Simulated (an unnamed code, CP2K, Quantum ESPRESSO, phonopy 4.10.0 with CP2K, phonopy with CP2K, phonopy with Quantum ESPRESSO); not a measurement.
# HfSi3 (Fm-3m): what a setting does to phonons from forces, part 2 of 3

Aim: how the phonons of HfSi3 (Fm-3m) from displaced cells move with one setting.

Quantum ESPRESSO 7.5; DFT LDA, scalar-relativistic, plane waves, JTH PAW pseudopotentials (first level; the others are named where they enter).

So far. Step 5 (From forces to phonons, Quantum ESPRESSO LDA (own cell)): The lowest optical mode at Γ is imaginary, 48i cm⁻¹. Step 6 (Forces on displaced atoms, cutoff 900 Ry): The largest force components lie between 0.0028 and 0.042 eV/Å; forces this small want a tight SCF.

The structure was built from a prototype and need not be the compound's stable phase.

### 7. From forces to phonons, cutoff 900 Ry

Level of this step: DFT LDA, Gaussian and plane waves, DZVP-MOLOPT-SR-GTH basis, GTH pseudopotentials (phonopy 4.10.0 with CP2K).

phonons.py

```python
import numpy as np
import phonopy

ph = phonopy.load('phonopy_disp.yaml', produce_fc=False, is_nac=False)
f = np.load('forces.npy')
ph.forces = f - f.mean(axis=1, keepdims=True)
ph.produce_force_constants()
ph.symmetrize_force_constants()
ph.run_qpoints([[0, 0, 0]])
print('THz', np.round(ph.qpoints.frequencies[0], 3))
ph.set_irreps([0, 0, 0], degeneracy_tolerance=0.05)
ph.show_irreps()
```

Launch:

```bash
> python phonons.py
```

The program printed:

```text
THz [-1.38  -1.38  -1.38   0.     0.     0.     4.216  4.216  4.216  5.056
  5.056  5.056]

-------------------------------
  Irreducible representations
-------------------------------
q-point: [0. 0. 0.]
Point group: m-3m
Point group at q-point: m-3m

Original rotation matrices:

     1         2         3         4         5         6
 --------  --------  --------  --------  --------  --------
  1  0  0  -1  0  0   1  1  1  -1 -1 -1   0  1  0   0 -1  0
  0  1  0   0 -1  0   0  0 -1   0  0  1   1  0  0  -1  0  0
  0  0  1   0  0 -1  -1  0  0   1  0  0  -1 -1 -1   1  1  1

     7         8         9        10        11        12
 --------  --------  --------  --------  --------  --------
[...]
13        14        15        16        17        18
 --------  --------  --------  --------  --------  --------
[...]
37        38        39        40        41        42
[...]
43        44        45        46        47        48
[...]
Transformation matrix:

-0.500  0.000 -0.500
 0.000  0.500  0.500
 0.500  0.500  0.000
[...]
C4^2       sgh       C2        sgd       C3        S6
[...]
C2        sgd       C3        S6        C4        S4
[...]
C3        S6        C2        sgd       C3        S6
[...]
C4        S4        C3        S6        C4        S4
[...]
C3        S6        C2        sgd       C3        S6
 --------  --------  --------  --------  --------  --------
[...]
C2        sgd       C3        S6        C4        S4
 --------  --------  --------  --------  --------  --------
[...]
0  0 -1   0  0  1   0  0 -1   0  0  1   0  0 -1   0  0  1
  0 -1  0   0  1  0  -1  0  0   1  0  0   0  1  0   0 -1  0

Character table:

  1 (  -1.380): T1u
    ( 3,   0.0) ( 3, 180.0) ( 1,   0.0) ( 1, 180.0) ( 1, 180.0) ( 1,   0.0)
    ( 1,   0.0) ( 1, 180.0) ( 1, 180.0) ( 1,   0.0) ( 1, 180.0) ( 1,   0.0)
    ( 1, 180.0) ( 1,   0.0) ( 1, 180.0) ( 1,   0.0) ( 0,   0.0) ( 0,   0.0)
[...]
4 (  -0.000): T1u
[...]
7 (   4.216): T1u
[...]
10 (   5.056): T2g
[...]
( 0,   0.0) ( 0,   0.0) ( 1,   0.0) ( 1,   0.0) ( 0,   0.0) ( 0,   0.0)
    ( 1,   0.0) ( 1,   0.0) ( 0,   0.0) ( 0,   0.0) ( 1, 180.0) ( 1, 180.0)
```

The highest optical mode goes from 169.3 cm⁻¹ in the first run to 168.7 cm⁻¹ in the same cell.

### 8. The two compared: Quantum ESPRESSO LDA JTH PAW 40 (own cell) and CP2K LDA DZVP-MOLOPT-SR-GTH 900

Both runs label their modes, so like is set beside like.

Numbers from this step:

| Property | Result |
| --- | --- |
| root-mean-square difference | 9.16 cm⁻¹ |
| largest difference | 15.74 cm⁻¹ |

Optical modes, paired by symmetry label. Frequencies side by side, by row:

```tsv
q (reciprocal lattice)	mode	Quantum ESPRESSO LDA JTH PAW 40 (own cell) (cm⁻¹)	CP2K LDA DZVP-MOLOPT-SR-GTH 900 (cm⁻¹)
0 0 0	1	-47.87	-46.03
0 0 0	2	-47.87	-46.03
0 0 0	3	-47.87	-46.03
0 0 0	7	156.4	140.6
0 0 0	8	156.4	140.6
0 0 0	9	156.4	140.6
0 0 0	10	169.3	168.7
0 0 0	11	169.3	168.7
0 0 0	12	169.3	168.7
```

The largest difference on the solved modes is 15.7 cm⁻¹, 9.3 % of the first level's highest frequency, on a mode that goes from 156 to 141 cm⁻¹.

### 9. Forces on displaced atoms, cutoff 150 Ry

forces.py

```python
import os
import numpy as np
from ase.io import read, write
from ase.units import Rydberg
from ase.calculators.cp2k import CP2K
from glob import glob

INP = '''&FORCE_EVAL
 &DFT
  &XC
   &XC_FUNCTIONAL PADE
   &END
  &END
  &MGRID
   REL_CUTOFF 60
  &END
  &QS
   EPS_DEFAULT 1E-12
  &END
  &KPOINTS
   SCHEME MONKHORST-PACK 12 12 12
   GAMMA_CENTERED T
  &END
  &SCF
   EPS_SCF 2E-8
   SCF_GUESS ATOMIC
   ADDED_MOS 8
   &DIAGONALIZATION
   &END
   &MIXING
    METHOD BROYDEN_MIXING
    ALPHA 0.2
    NBUFFER 10
   &END
   &SMEAR
    METHOD FERMI_DIRAC
    ELECTRONIC_TEMPERATURE 1160
   &END
  &END
 &END
&END'''

def calculator(label):
    return CP2K(command='mpirun -n 4 cp2k.psmp -s', label=label, xc=None, basis_set='DZVP-MOLOPT-SR-GTH', basis_set_file='BASIS_MOLOPT',
                potential_file='GTH_POTENTIALS', pseudo_potential='GTH-PADE', cutoff=150 * Rydberg, max_scf=200,
                stress_tensor=False, print_level='MEDIUM', inp=INP)

forces = []
for name in sorted(glob('POSCAR-*')):
    atoms = read(name, format='vasp')
    atoms.calc = calculator(name.replace('POSCAR', 'disp'))
    forces.append(atoms.get_forces())
    print(name, 'energy', round(atoms.get_potential_energy(), 6), 'eV  largest force', round(float(abs(forces[-1]).max()), 5), 'eV/A', flush=True)
    atoms.calc.close()
np.save('forces.npy', np.array(forces))
```

POSCAR

```
Hf Si
 1.0000000000000000
    -3.1687938000000013    0.0000000000000000    3.1687938000000004
     0.0000000000000000    3.1687938000000004    3.1687938000000004
    -3.1687938000000013    3.1687938000000004    0.0000000000000000
 Hf  Si 
   1   3
Direct
 -0.0000000000000000  0.0000000000000000 -0.0000000000000000
  0.5000000000000000  0.5000000000000000  0.5000000000000000
  0.7499999999999999  0.7500000000000001  0.7500000000000001
  0.2500000000000000  0.2500000000000000  0.2500000000000000
```

displace.py

```python
import phonopy
from phonopy.interface.calculator import read_crystal_structure, write_supercells_with_displacements

cell, info = read_crystal_structure('POSCAR', interface_mode='vasp')
ph = phonopy.Phonopy(cell, supercell_matrix=[1, 1, 1], primitive_matrix='P')
ph.generate_displacements(distance=0.02)
write_supercells_with_displacements('vasp', ph.supercell, ph.supercells_with_displacements)
ph.save('phonopy_disp.yaml')
print(len(ph.supercells_with_displacements), 'displaced supercells of', len(ph.supercell), 'atoms')
```

Launch:

```bash
> python displace.py
> python forces.py
```

The program printed:

```text
POSCAR-001 energy -1671.855343 eV  largest force 0.0424 eV/A
POSCAR-002 energy -1671.855982 eV  largest force 0.00276 eV/A
POSCAR-003 energy -1671.855494 eV  largest force 0.03172 eV/A
```

The largest force components lie between 0.0028 and 0.042 eV/Å; forces this small want a tight SCF.

### 10. Force constants by phonopy, cutoff 150 Ry

phonons.py is that of step 7.

Launch:

```bash
> python phonons.py
```

The program printed:

```text
THz [-1.38  -1.38  -1.38  -0.     0.     0.     4.216  4.216  4.216  5.056
  5.056  5.056]

-------------------------------
  Irreducible representations
-------------------------------
q-point: [0. 0. 0.]
Point group: m-3m
Point group at q-point: m-3m

Original rotation matrices:

     1         2         3         4         5         6
 --------  --------  --------  --------  --------  --------
  1  0  0  -1  0  0   1  1  1  -1 -1 -1   0  1  0   0 -1  0
  0  1  0   0 -1  0   0  0 -1   0  0  1   1  0  0  -1  0  0
  0  0  1   0  0 -1  -1  0  0   1  0  0  -1 -1 -1   1  1  1

     7         8         9        10        11        12
 --------  --------  --------  --------  --------  --------
[...]
13        14        15        16        17        18
 --------  --------  --------  --------  --------  --------
[...]
37        38        39        40        41        42
[...]
43        44        45        46        47        48
[...]
Transformation matrix:

-0.500  0.000 -0.500
 0.000  0.500  0.500
 0.500  0.500  0.000
[...]
C4^2       sgh       C2        sgd       C3        S6
[...]
C2        sgd       C3        S6        C4        S4
[...]
C3        S6        C2        sgd       C3        S6
[...]
C4        S4        C3        S6        C4        S4
[...]
C3        S6        C2        sgd       C3        S6
 --------  --------  --------  --------  --------  --------
[...]
C2        sgd       C3        S6        C4        S4
 --------  --------  --------  --------  --------  --------
[...]
0  0 -1   0  0  1   0  0 -1   0  0  1   0  0 -1   0  0  1
  0 -1  0   0  1  0  -1  0  0   1  0  0   0  1  0   0 -1  0

Character table:

  1 (  -1.380): T1u
    ( 3,   0.0) ( 3, 180.0) ( 1,   0.0) ( 1, 180.0) ( 1, 180.0) ( 1,   0.0)
    ( 1,   0.0) ( 1, 180.0) ( 1, 180.0) ( 1,   0.0) ( 1, 180.0) ( 1,   0.0)
    ( 1, 180.0) ( 1,   0.0) ( 1, 180.0) ( 1,   0.0) ( 0,   0.0) ( 0,   0.0)
[...]
4 (  -0.000): T1u
[...]
7 (   4.216): T1u
[...]
10 (   5.056): T2g
[...]
( 0,   0.0) ( 0,   0.0) ( 1,   0.0) ( 1,   0.0) ( 0,   0.0) ( 0,   0.0)
    ( 1,   0.0) ( 1,   0.0) ( 0,   0.0) ( 0,   0.0) ( 1, 180.0) ( 1, 180.0)
```

The highest optical mode goes from 169.3 cm⁻¹ in the first run to 168.7 cm⁻¹ in the same cell.

### 11. Side by side: Quantum ESPRESSO LDA JTH PAW 40 (own cell) and CP2K LDA DZVP-MOLOPT-SR-GTH 150

Optical modes, paired by symmetry label. Frequencies side by side, by row:

```tsv
q (reciprocal lattice)	mode	Quantum ESPRESSO LDA JTH PAW 40 (own cell) (cm⁻¹)	CP2K LDA DZVP-MOLOPT-SR-GTH 150 (cm⁻¹)
0 0 0	1	-47.87	-46.03
0 0 0	2	-47.87	-46.03
0 0 0	3	-47.87	-46.03
0 0 0	7	156.4	140.6
0 0 0	8	156.4	140.6
0 0 0	9	156.4	140.6
0 0 0	10	169.3	168.7
0 0 0	11	169.3	168.7
0 0 0	12	169.3	168.7
```

The largest difference on the solved modes is 15.7 cm⁻¹, 9.3 % of the first level's highest frequency, on a mode that goes from 156 to 141 cm⁻¹.

### 12. Forces on displaced atoms, cutoff 250 Ry

forces.py: that of step 9 with these lines changed.

```diff
@@ -44,3 +44,3 @@
     return CP2K(command='mpirun -n 4 cp2k.psmp -s', label=label, xc=None, basis_set='DZVP-MOLOPT-SR-GTH', basis_set_file='BASIS_MOLOPT',
-                potential_file='GTH_POTENTIALS', pseudo_potential='GTH-PADE', cutoff=150 * Rydberg, max_scf=200,
+                potential_file='GTH_POTENTIALS', pseudo_potential='GTH-PADE', cutoff=250 * Rydberg, max_scf=200,
                 stress_tensor=False, print_level='MEDIUM', inp=INP)
```

POSCAR is that of step 9.

displace.py is that of step 9.

Launch:

```bash
> python displace.py
> python forces.py
```

The program printed:

```text
POSCAR-001 energy -1671.855343 eV  largest force 0.0424 eV/A
POSCAR-002 energy -1671.855982 eV  largest force 0.00276 eV/A
POSCAR-003 energy -1671.855495 eV  largest force 0.03172 eV/A
```

The largest force components lie between 0.0028 and 0.042 eV/Å; forces this small want a tight SCF.

### 13. Force constants by phonopy, cutoff 250 Ry

phonons.py is that of step 10.

Launch:

```bash
> python phonons.py
```

The program printed:

```text
THz [-1.38  -1.38  -1.38   0.     0.     0.     4.216  4.216  4.216  5.056
  5.056  5.056]

-------------------------------
  Irreducible representations
-------------------------------
q-point: [0. 0. 0.]
Point group: m-3m
Point group at q-point: m-3m

Original rotation matrices:

     1         2         3         4         5         6
 --------  --------  --------  --------  --------  --------
  1  0  0  -1  0  0   1  1  1  -1 -1 -1   0  1  0   0 -1  0
  0  1  0   0 -1  0   0  0 -1   0  0  1   1  0  0  -1  0  0
  0  0  1   0  0 -1  -1  0  0   1  0  0  -1 -1 -1   1  1  1

     7         8         9        10        11        12
 --------  --------  --------  --------  --------  --------
[...]
13        14        15        16        17        18
 --------  --------  --------  --------  --------  --------
[...]
37        38        39        40        41        42
[...]
43        44        45        46        47        48
[...]
Transformation matrix:

-0.500  0.000 -0.500
 0.000  0.500  0.500
 0.500  0.500  0.000
[...]
C4^2       sgh       C2        sgd       C3        S6
[...]
C2        sgd       C3        S6        C4        S4
[...]
C3        S6        C2        sgd       C3        S6
[...]
C4        S4        C3        S6        C4        S4
[...]
C3        S6        C2        sgd       C3        S6
 --------  --------  --------  --------  --------  --------
[...]
C2        sgd       C3        S6        C4        S4
 --------  --------  --------  --------  --------  --------
[...]
0  0 -1   0  0  1   0  0 -1   0  0  1   0  0 -1   0  0  1
  0 -1  0   0  1  0  -1  0  0   1  0  0   0  1  0   0 -1  0

Character table:

  1 (  -1.380): T1u
    ( 3,   0.0) ( 3, 180.0) ( 1,   0.0) ( 1, 180.0) ( 1, 180.0) ( 1,   0.0)
    ( 1,   0.0) ( 1, 180.0) ( 1, 180.0) ( 1,   0.0) ( 1, 180.0) ( 1,   0.0)
    ( 1, 180.0) ( 1,   0.0) ( 1, 180.0) ( 1,   0.0) ( 0,   0.0) ( 0,   0.0)
[...]
4 (  -0.000): T1u
[...]
7 (   4.216): T1u
[...]
10 (   5.056): T2g
[...]
( 0,   0.0) ( 0,   0.0) ( 1,   0.0) ( 1,   0.0) ( 0,   0.0) ( 0,   0.0)
    ( 1,   0.0) ( 1,   0.0) ( 0,   0.0) ( 0,   0.0) ( 1, 180.0) ( 1, 180.0)
```

The highest optical mode goes from 169.3 cm⁻¹ in the first run to 168.7 cm⁻¹ in the same cell.

### 14. Side by side: Quantum ESPRESSO LDA JTH PAW 40 (own cell) and CP2K LDA DZVP-MOLOPT-SR-GTH 250

Optical modes, paired by symmetry label. Frequencies side by side, by row:

```tsv
q (reciprocal lattice)	mode	Quantum ESPRESSO LDA JTH PAW 40 (own cell) (cm⁻¹)	CP2K LDA DZVP-MOLOPT-SR-GTH 250 (cm⁻¹)
0 0 0	1	-47.87	-46.03
0 0 0	2	-47.87	-46.03
0 0 0	3	-47.87	-46.03
0 0 0	7	156.4	140.6
0 0 0	8	156.4	140.6
0 0 0	9	156.4	140.6
0 0 0	10	169.3	168.7
0 0 0	11	169.3	168.7
0 0 0	12	169.3	168.7
```

The largest difference on the solved modes is 15.7 cm⁻¹, 9.3 % of the first level's highest frequency, on a mode that goes from 156 to 141 cm⁻¹.

### 15. Forces on displaced atoms, cutoff 400 Ry

forces.py: that of step 12 with these lines changed.

```diff
@@ -44,3 +44,3 @@
     return CP2K(command='mpirun -n 4 cp2k.psmp -s', label=label, xc=None, basis_set='DZVP-MOLOPT-SR-GTH', basis_set_file='BASIS_MOLOPT',
-                potential_file='GTH_POTENTIALS', pseudo_potential='GTH-PADE', cutoff=250 * Rydberg, max_scf=200,
+                potential_file='GTH_POTENTIALS', pseudo_potential='GTH-PADE', cutoff=400 * Rydberg, max_scf=200,
                 stress_tensor=False, print_level='MEDIUM', inp=INP)
```

POSCAR is that of step 12.

displace.py is that of step 12.

Launch:

```bash
> python displace.py
> python forces.py
```

The program printed:

```text
POSCAR-001 energy -1671.855343 eV  largest force 0.0424 eV/A
POSCAR-002 energy -1671.855982 eV  largest force 0.00276 eV/A
POSCAR-003 energy -1671.855495 eV  largest force 0.03172 eV/A
```

The largest force components lie between 0.0028 and 0.042 eV/Å; forces this small want a tight SCF.

### 16. From forces to phonons, cutoff 400 Ry

phonons.py is that of step 13.

Launch:

```bash
> python phonons.py
```

The program printed:

```text
THz [-1.38  -1.38  -1.38  -0.     0.     0.     4.216  4.216  4.216  5.056
  5.056  5.056]

-------------------------------
  Irreducible representations
-------------------------------
q-point: [0. 0. 0.]
Point group: m-3m
Point group at q-point: m-3m

Original rotation matrices:

     1         2         3         4         5         6
 --------  --------  --------  --------  --------  --------
  1  0  0  -1  0  0   1  1  1  -1 -1 -1   0  1  0   0 -1  0
  0  1  0   0 -1  0   0  0 -1   0  0  1   1  0  0  -1  0  0
  0  0  1   0  0 -1  -1  0  0   1  0  0  -1 -1 -1   1  1  1

     7         8         9        10        11        12
 --------  --------  --------  --------  --------  --------
[...]
13        14        15        16        17        18
 --------  --------  --------  --------  --------  --------
[...]
37        38        39        40        41        42
[...]
43        44        45        46        47        48
[...]
Transformation matrix:

-0.500  0.000 -0.500
 0.000  0.500  0.500
 0.500  0.500  0.000
[...]
C4^2       sgh       C2        sgd       C3        S6
[...]
C2        sgd       C3        S6        C4        S4
[...]
C3        S6        C2        sgd       C3        S6
[...]
C4        S4        C3        S6        C4        S4
[...]
C3        S6        C2        sgd       C3        S6
 --------  --------  --------  --------  --------  --------
[...]
C2        sgd       C3        S6        C4        S4
 --------  --------  --------  --------  --------  --------
[...]
0  0 -1   0  0  1   0  0 -1   0  0  1   0  0 -1   0  0  1
  0 -1  0   0  1  0  -1  0  0   1  0  0   0  1  0   0 -1  0

Character table:

  1 (  -1.380): T1u
    ( 3,   0.0) ( 3, 180.0) ( 1,   0.0) ( 1, 180.0) ( 1, 180.0) ( 1,   0.0)
    ( 1,   0.0) ( 1, 180.0) ( 1, 180.0) ( 1,   0.0) ( 1, 180.0) ( 1,   0.0)
    ( 1, 180.0) ( 1,   0.0) ( 1, 180.0) ( 1,   0.0) ( 0,   0.0) ( 0,   0.0)
[...]
4 (  -0.000): T1u
[...]
7 (   4.216): T1u
[...]
10 (   5.056): T2g
[...]
( 0,   0.0) ( 0,   0.0) ( 1,   0.0) ( 1,   0.0) ( 0,   0.0) ( 0,   0.0)
    ( 1,   0.0) ( 1,   0.0) ( 0,   0.0) ( 0,   0.0) ( 1, 180.0) ( 1, 180.0)
```

The highest optical mode goes from 169.3 cm⁻¹ in the first run to 168.7 cm⁻¹ in the same cell.

### 17. The two compared: Quantum ESPRESSO LDA JTH PAW 40 (own cell) and CP2K LDA DZVP-MOLOPT-SR-GTH 400

Optical modes, paired by symmetry label. Frequencies side by side, by row:

```tsv
q (reciprocal lattice)	mode	Quantum ESPRESSO LDA JTH PAW 40 (own cell) (cm⁻¹)	CP2K LDA DZVP-MOLOPT-SR-GTH 400 (cm⁻¹)
0 0 0	1	-47.87	-46.03
0 0 0	2	-47.87	-46.03
0 0 0	3	-47.87	-46.03
0 0 0	7	156.4	140.6
0 0 0	8	156.4	140.6
0 0 0	9	156.4	140.6
0 0 0	10	169.3	168.7
0 0 0	11	169.3	168.7
0 0 0	12	169.3	168.7
```

The largest difference on the solved modes is 15.7 cm⁻¹, 9.3 % of the first level's highest frequency, on a mode that goes from 156 to 141 cm⁻¹.

[end of part 2 of 3]

[Host names and launcher messages were left out of these logs when they were recorded.]

[Logs are printed without paths, hosts, clocks, repeated set-up lines and the standing remarks that a program may print on its own settings, such as how far it seeks lower states.]

[Hosts, paths, dates, database ids (printed as entryN), source tags and the programs' standing remarks are cut or masked in the printed files.]
